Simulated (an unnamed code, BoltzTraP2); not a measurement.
# Strain and the band edges of Ag3SF (invented, antiperovskite type)

What does a small strain do to the gap and valleys of Ag3SF (invented, antiperovskite type)? The cell was relaxed beforehand at this level; its volume lies 52.8 % under that of the starting entry.

Program: the unnamed code. Level of theory: DFT PBEsol, scalar-relativistic, plane waves, PAW. Results are calculated unless marked as measured.

## Step 1: Set-up

The structure is cubic, space group Pm-3m (No. 221). The conventional cell has a = 4.654 Å, b = 4.654 Å, c = 4.654 Å, α = 90.00°, β = 90.00°, γ = 90.00°. Nearest to F lie 12 Ag at 3.29 Å. Nearest to S lie 6 Ag at 2.33 Å. Nearest to Ag lie 2 S at 2.33 Å. Farther neighbours and most contacts between anions are not listed.

## Step 2: Tight relaxation

The runs that follow take small differences, which need a base closer to rest than an ordinary relaxation gives.

input.yaml reads:

```yaml
crystal:
  lattice:
    - [4.6544384453, 0.0, 0.0]
    - [0.0, 4.6544384453, 0.0]
    - [0.0, 0.0, 4.6544384453]
  atoms:
    - { symbol: F, position: [0.0, 0.0, 0.0] }
    - { symbol: S, position: [0.5, 0.5, 0.5] }
    - { symbol: Ag, position: [0.5, 0.5, 0.0] }
    - { symbol: Ag, position: [0.5, 0.0, 0.5] }
    - { symbol: Ag, position: [0.0, 0.5, 0.5] }
kpoints:
  mp_grid: { grid: [6, 6, 6] }
hamiltonian:
  xc: pbesol
scf:
  occupations: { method: fixed }
output:
  forces: true
  stress: true
  eigenvalues: true
relax:
  adjacent_minimum: "off"
  f_tol: 0.001
  max_steps: 60
  cell: { stress_tol: 0.01 }
```

Launch:

```console
dft run input.yaml --threads 4 --pin off --max-ram 9216MiB --backend cpu --events-out ev --progress --plain --runs-dir out
```

Numbers of over 12 decimals in the logs are rounded to 6 here.

The log of the run:

```text
Engine: dft, x86_64-unknown-linux-gnu
Pseudopotentials: kind: paw
Pseudopotential: F, paw, valence charge 7, recommended cutoff 420 eV (normal), F.paw
Pseudopotential: S, paw, valence charge 6, recommended cutoff 420 eV (normal), S.paw
Pseudopotential: Ag, paw, valence charge 19, recommended cutoff 420 eV (normal), Ag.paw
Functional definition: PBEsol
  exchange = pbesol_x
[...]
cell:  # Å, volume = 100.8328 Å³
    - [4.6544384453, 0.0, 0.0]
    - [0.0, 4.6544384453, 0.0]
    - [0.0, 0.0, 4.6544384453]
  atoms:
    - { symbol: F, position: [0.0, 0.0, 0.0] }
    - { symbol: S, position: [0.5, 0.5, 0.5] }
    - { symbol: Ag, position: [0.5, 0.5, 0.0] }
    - { symbol: Ag, position: [0.5, 0.0, 0.5] }
    - { symbol: Ag, position: [0.0, 0.5, 0.5] }
[key lines of the parts left out:]
SCF converged after 8 iterations
Free energy (F): -24250.196671 eV
Fermi energy:    8.032881 eV
P = ⅓ Tr σ = -0.0033 GPa (-0.033 kbar)
```

Elapsed: 3.4 s, on 4 threads of Intel Xeon Platinum 8259CL at 2.50GHz (Skylake/Cascade Lake), shared host; peak memory 0.51 GiB.

Little changed from the start: no atom moved by 0.005 Å and no cell edge by 0.1 %.

This step gave:

- free energy: -24250.1967 eV
- pressure: -0.003285 GPa
- energy per atom: -4850.0393 eV
- volume per atom: 20.17 Å³
- VBM k: 0, -0.5, -0.5
- CBM k: 0, 0, 0
- gap on the ground-state mesh: 1.598 eV
- direct gap on the ground-state mesh: 2.415 eV

## Step 3: Curvature at the band edges

Central differences along 13 directions give the curvature at each extremum. Two step lengths are used, which the caption names.

input.yaml, the sections that differ from step 2:

```yaml
scf:
  occupations: { method: gaussian, width: 0.01 }
  n_extra_bands: 11
output:
  eigenvalues: true
  eigenstates:
    kpoints:
      - [0.0, 0.0, 0.0]
      - [0.005926215, 0.0, 0.0]
      - [0.0, 0.005926215, 0.0]
      - [0.0, 0.0, 0.005926215]
      - [0.004190467, 0.004190467, 0.0]
      - [0.004190467, -0.004190467, 0.0]
      - [0.004190467, 0.0, 0.004190467]
      - [0.004190467, 0.0, -0.004190467]
      [... 151 more points cut here ...]
checkpoint:
  read: start.run
  write: ck
  compress: false
  write_wavefunctions: false
  write_every: 100000
# crystal, kpoints, hamiltonian: as in step 2
# relax: removed
```

The log of the run:

```text
Warning: checkpoint.read: basis.xc_grid differs: saved 2, current 1 (points along each axis for each point of the dense box; where the key is left out runs that use forces, runs that use the stress, dielectric runs by a finite field, finite-displacement phonons, runs of phonons.displacement_patterns under a GGA or a meta-GGA, phonons by method: dfpt, dielectric runs by the response, runs on support functions, runs on [...]
[...]
--- Band table (eV; the first three rows and the last of 20) ---
  k-point 0: bands = [... 31 lower, 5.7608, 7.2155, 7.2155, 7.2155, 9.6309, 11.7558, 11.7558, 15.7684, ... 7 higher]
  k-point 1: bands = [... 31 lower, 5.7771, 7.2176, 7.2540, 7.2540, 10.0249, 11.8192, 11.9269, 15.6584, ... 7 higher]
  k-point 2: bands = [... 31 lower, 6.1774, 7.2164, 7.3252, 7.3252, 10.3863, 11.9747, 12.7646, 15.2650, ... 7 higher]
  k-point 19: bands = [... 31 lower, 6.8149, 7.9939, 7.9939, 7.9939, 11.3680, 11.3680, 11.3680, 15.8021, ... 7 higher]
[key lines of the parts left out:]
SCF converged after 3 iterations
Free energy (F): -24250.196704 eV
Fermi energy:    8.831936 eV
```

Wall time 6.5 s (4 threads); peak memory 0.66 GiB; 25 s of CPU time.

Numbers from this step:

| Property | Result |
| --- | --- |
| gap | 1.598 eV |
| least direct gap at the extrema | 2.415 eV |

Principal masses from central differences at 0.008 and 0.03 1/Å; none where several bands meet, where no mass tensor could be fitted or where the gap at the point is too small for a parabola. Band extrema:

```tsv
band	point	k1	k2	k3	valleys in the zone	degeneracy	E - E_VBM (eV)	direct gap there (eV)	m1 (m_e)	m2 (m_e)	m3 (m_e)	DOS mass of one valley (m_e)	conductivity mass (m_e)	non-parabolicity (1/eV)
conduction	Γ	0	0	0	1	1	1.598	2.415	0.392	0.392	0.392	0.392	0.392	-
conduction	M	0	-0.5	-0.5	3	1	2.45	2.45	0.211	0.211	0.737	0.32	0.277	-
valence	M	0	-0.5	-0.5	3	2	0	2.45	-	-	-	-	-	-
```

The refined gap is 1.598 eV, within a few meV of the value on the ground-state mesh.

## Step 4: Strained cell: uniform, +0.5 %

Uniform scaling of the cell gives the volume potentials and the stiffness against it.

The cell differs from the one that the last finished run ended in (a 4.654 → 4.678 Å, b 4.654 → 4.678 Å, c 4.654 → 4.678 Å).

input.yaml reads:

```yaml
crystal:
  lattice:
    - [4.6777106375, 0.0, 0.0]
    - [0.0, 4.6777106375, 0.0]
    - [0.0, 0.0, 4.6777106375]
  atoms:
    - { symbol: F, position: [0.0, 0.0, 0.0] }
    - { symbol: S, position: [0.5, 0.5, 0.5] }
    - { symbol: Ag, position: [0.5, 0.5, 0.0] }
    - { symbol: Ag, position: [0.5, 0.0, 0.5] }
    - { symbol: Ag, position: [0.0, 0.5, 0.5] }
kpoints:
  mp_grid: { grid: [6, 6, 6] }
hamiltonian:
  xc: pbesol
scf:
  occupations: { method: gaussian, width: 0.01 }
  n_extra_bands: 8
output:
  forces: true
  stress: true
  eigenvalues: true
  eigenstates:
    kpoints: [[0.0, 0.0, 0.0], [0.0, 0.5, 0.5], [0.5, 0.0, 0.5], [0.5, 0.5, 0.0]]
  write_potential: true
  volumetric_format: npy
```

The log of the run:

```text
[...]
Crystal: 5 atoms, lattice volume = 102.353 Å³
Basis set: ecut = 420 eV, 2007 PW (Γ), exchange–correlation on 64×64×64 points (8 copies of the dense FFT grid, shifted against one another)
Bands: 43, of which v1, the nominal top of the filled ones, is band 35 counted from 1 (34 counted from 0)
Symmetry: 48 space group operations
[...]
k-points: 20 of 216
[...]
k-point 0: bands = [... 31 lower, 5.5536, 7.0355, 7.0355, 7.0355, 9.3383, 11.4951, 11.4951, 15.5021, ... 4 higher]
  k-point 1: bands = [... 31 lower, 5.5736, 7.0321, 7.0723, 7.0723, 9.7357, 11.5578, 11.6675, 15.3937, ... 4 higher]
  k-point 2: bands = [... 31 lower, 5.9675, 7.0214, 7.1399, 7.1399, 10.1139, 11.7110, 12.4921, 15.0075, ... 4 higher]
  k-point 19: bands = [... 31 lower, 6.6483, 7.7519, 7.7519, 7.7519, 11.1637, 11.1637, 11.1637, 15.4671, ... 4 higher]
[key lines of the parts left out:]
SCF converged after 8 iterations
Free energy (F): -24250.192335 eV
Fermi energy:    8.575517 eV
P = ⅓ Tr σ = -0.8944 GPa (-8.944 kbar)
```

Elapsed: 1.9 s, on 4 threads; peak memory 0.5 GiB.

From the run's Fermi level; bands 1 to 35 are filled. Levels at the listed points:

```tsv
k1	k2	k3	band 33 (eV)	band 34 (eV)	band 35 (eV)	band 36 (eV)	band 37 (eV)	band 38 (eV)
0	0	0	-1.54	-1.54	-1.54	0.7628	2.92	2.92
0	0.5	0.5	-1.286	-0.7629	-0.7629	1.719	1.795	5.584
0.5	0	0.5	-1.286	-0.7629	-0.7629	1.719	1.795	5.584
0.5	0.5	0	-1.286	-0.7629	-0.7629	1.719	1.795	5.584
```

The pressure is -0.89 GPa.

The run ends at a pressure of -0.89 GPa.

## Step 5: Strained cell: uniform, -0.5 %

The opposite sign, so that central differences cancel the even orders.

The cell differs from the one that the last finished run ended in (a 4.678 → 4.631 Å, b 4.678 → 4.631 Å, c 4.678 → 4.631 Å).

input.yaml, as its differences from that of step 4:

```diff
@@ -2,5 +2,5 @@
   lattice:
-    - [4.6777106375, 0.0, 0.0]
-    - [0.0, 4.6777106375, 0.0]
-    - [0.0, 0.0, 4.6777106375]
+    - [4.6311662531, 0.0, 0.0]
+    - [0.0, 4.6311662531, 0.0]
+    - [0.0, 0.0, 4.6311662531]
   atoms:
```

The log of the run:

```text
[...]
Crystal: 5 atoms, lattice volume = 99.328 Å³
Basis set: ecut = 420 eV, 1935 PW (Γ), exchange–correlation on 64×64×64 points (8 copies of the dense FFT grid, shifted against one another)
Bands: 43, of which v1, the nominal top of the filled ones, is band 35 counted from 1 (34 counted from 0)
Symmetry: 48 space group operations
[...]
k-points: 20 of 216
[...]
k-point 0: bands = [... 31 lower, 5.9722, 7.3987, 7.3987, 7.3987, 9.9310, 12.0221, 12.0221, 16.0401, ... 4 higher]
  k-point 1: bands = [... 31 lower, 5.9850, 7.4072, 7.4398, 7.4398, 10.3214, 12.0862, 12.1918, 15.9286, ... 4 higher]
  k-point 2: bands = [... 31 lower, 6.3920, 7.4161, 7.5147, 7.5147, 10.6650, 12.2441, 13.0430, 15.5283, ... 4 higher]
  k-point 19: bands = [... 31 lower, 6.9841, 8.2413, 8.2413, 8.2413, 11.5765, 11.5765, 11.5765, 16.1441, ... 4 higher]
[key lines of the parts left out:]
SCF converged after 8 iterations
Free energy (F): -24250.192334 eV
Fermi energy:    9.094618 eV
P = ⅓ Tr σ = 0.9672 GPa (9.672 kbar)
```

Elapsed: 2.2 s, on 4 threads; peak memory 0.5 GiB.

From the run's Fermi level; bands 1 to 35 are filled. Levels at the listed points:

```tsv
k1	k2	k3	band 33 (eV)	band 34 (eV)	band 35 (eV)	band 36 (eV)	band 37 (eV)	band 38 (eV)
0	0	0	-1.696	-1.696	-1.696	0.8363	2.928	2.928
0	0.5	0.5	-1.418	-0.8364	-0.8364	1.58	1.776	5.657
0.5	0	0.5	-1.418	-0.8364	-0.8364	1.58	1.776	5.657
0.5	0.5	0	-1.418	-0.8364	-0.8364	1.58	1.776	5.657
```

The pressure is 0.97 GPa.

The run ends at a pressure of 0.97 GPa.

## Step 6: Strained cell: along z, +0.5 %

A stretch along z lowers the symmetry: it can split degenerate edges and shift valleys on the z axis against those on x and y.

The cell differs from the one that the last finished run ended in (a 4.631 → 4.654 Å, b 4.631 → 4.654 Å, c 4.631 → 4.678 Å).

input.yaml, as its differences from that of step 5:

```diff
@@ -2,5 +2,5 @@
   lattice:
-    - [4.6311662531, 0.0, 0.0]
-    - [0.0, 4.6311662531, 0.0]
-    - [0.0, 0.0, 4.6311662531]
+    - [4.6544384453, 0.0, 0.0]
+    - [0.0, 4.6544384453, 0.0]
+    - [0.0, 0.0, 4.6777106375]
   atoms:
```

The log of the run:

```text
[...]
Crystal: 5 atoms, lattice volume = 101.337 Å³
Basis set: ecut = 420 eV, 1935 PW (Γ), exchange–correlation on 64×64×64 points (8 copies of the dense FFT grid, shifted against one another)
Bands: 43, of which v1, the nominal top of the filled ones, is band 35 counted from 1 (34 counted from 0)
Symmetry: 16 space group operations
[...]
k-points: 40 of 216
[...]
k-point 0: bands = [... 31 lower, 5.6914, 7.1548, 7.1555, 7.1555, 9.5328, 11.6483, 11.6888, 15.6555, ... 4 higher]
  k-point 1: bands = [... 31 lower, 5.7095, 7.1558, 7.1924, 7.1924, 9.9260, 11.7504, 11.8141, 15.5828, ... 4 higher]
  k-point 2: bands = [... 31 lower, 6.0989, 7.1535, 7.2607, 7.2607, 10.2974, 11.9011, 12.6364, 15.1996, ... 4 higher]
  k-point 39: bands = [... 31 lower, 6.7604, 7.9100, 7.9100, 7.9187, 11.2737, 11.3124, 11.3124, 15.6230, ... 4 higher]
[key lines of the parts left out:]
SCF converged after 8 iterations
Free energy (F): -24250.195609 eV
Fermi energy:    8.749252 eV
P = ⅓ Tr σ = -0.3049 GPa (-3.049 kbar)
```

Elapsed: 3 s, on 4 threads; peak memory 0.55 GiB; 10 s of CPU time.

From the run's Fermi level; bands 1 to 35 are filled. Levels at the listed points:

```tsv
k1	k2	k3	band 33 (eV)	band 34 (eV)	band 35 (eV)	band 36 (eV)	band 37 (eV)	band 38 (eV)
0	0	0	-1.594	-1.594	-1.594	0.7835	2.899	2.939
0	0.5	0.5	-1.332	-0.7972	-0.7836	1.68	1.792	5.576
0.5	0	0.5	-1.332	-0.7972	-0.7836	1.68	1.792	5.576
0.5	0.5	0	-1.335	-0.7904	-0.7904	1.652	1.773	5.627
```

At this level the gap is 1.57 eV on the k-mesh of the self-consistent run, which can miss the band edges.

## Step 7: Strained cell: along z, -0.5 %

The opposite sign, so that central differences cancel the even orders.

The cell differs from the one that the last finished run ended in (c 4.678 → 4.631 Å).

input.yaml, as its differences from that of step 6:

```diff
@@ -4,3 +4,3 @@
     - [0.0, 4.6544384453, 0.0]
-    - [0.0, 0.0, 4.6777106375]
+    - [0.0, 0.0, 4.6311662531]
   atoms:
```

The log of the run:

```text
[...]
Crystal: 5 atoms, lattice volume = 100.329 Å³
Basis set: ecut = 420 eV, 1935 PW (Γ), exchange–correlation on 64×64×64 points (8 copies of the dense FFT grid, shifted against one another)
Bands: 43, of which v1, the nominal top of the filled ones, is band 35 counted from 1 (34 counted from 0)
Symmetry: 16 space group operations
[...]
k-points: 40 of 216
[...]
k-point 0: bands = [... 31 lower, 5.8309, 7.2759, 7.2759, 7.2768, 9.7303, 11.8234, 11.8649, 15.8465, ... 4 higher]
  k-point 1: bands = [... 31 lower, 5.8456, 7.2802, 7.3163, 7.3163, 10.1249, 11.8885, 12.0415, 15.7349, ... 4 higher]
  k-point 2: bands = [... 31 lower, 6.2569, 7.2802, 7.3905, 7.3905, 10.4762, 12.0492, 12.8941, 15.3314, ... 4 higher]
  k-point 39: bands = [... 31 lower, 6.8718, 8.0701, 8.0789, 8.0789, 11.4241, 11.4241, 11.4630, 15.8816, ... 4 higher]
[key lines of the parts left out:]
SCF converged after 8 iterations
Free energy (F): -24250.195597 eV
Fermi energy:    8.922444 eV
P = ⅓ Tr σ = 0.3153 GPa (3.153 kbar)
```

Run time: 2.9 s. Hardware: 4 threads; peak memory 0.54 GiB; 10 s of CPU time.

From the run's Fermi level; bands 1 to 35 are filled. Levels at the listed points:

```tsv
k1	k2	k3	band 33 (eV)	band 34 (eV)	band 35 (eV)	band 36 (eV)	band 37 (eV)	band 38 (eV)
0	0	0	-1.647	-1.647	-1.646	0.8078	2.901	2.942
0	0.5	0.5	-1.378	-0.8219	-0.8079	1.614	1.772	5.622
0.5	0	0.5	-1.378	-0.8219	-0.8079	1.614	1.772	5.622
0.5	0.5	0	-1.375	-0.8151	-0.8151	1.643	1.793	5.607
```

The run ends at a pressure of 0.32 GPa.

[end of part 1 of 2]

[Launcher and loader lines and one remark on files are left out of these logs.]

[Logs are printed without paths, hosts, clocks, repeated set-up lines and the standing remarks that a program may print on its own settings, such as how far it seeks lower states.]

[Hosts, paths, dates, database ids (printed as entryN), source tags and the programs' standing remarks are cut or masked in the printed files.]
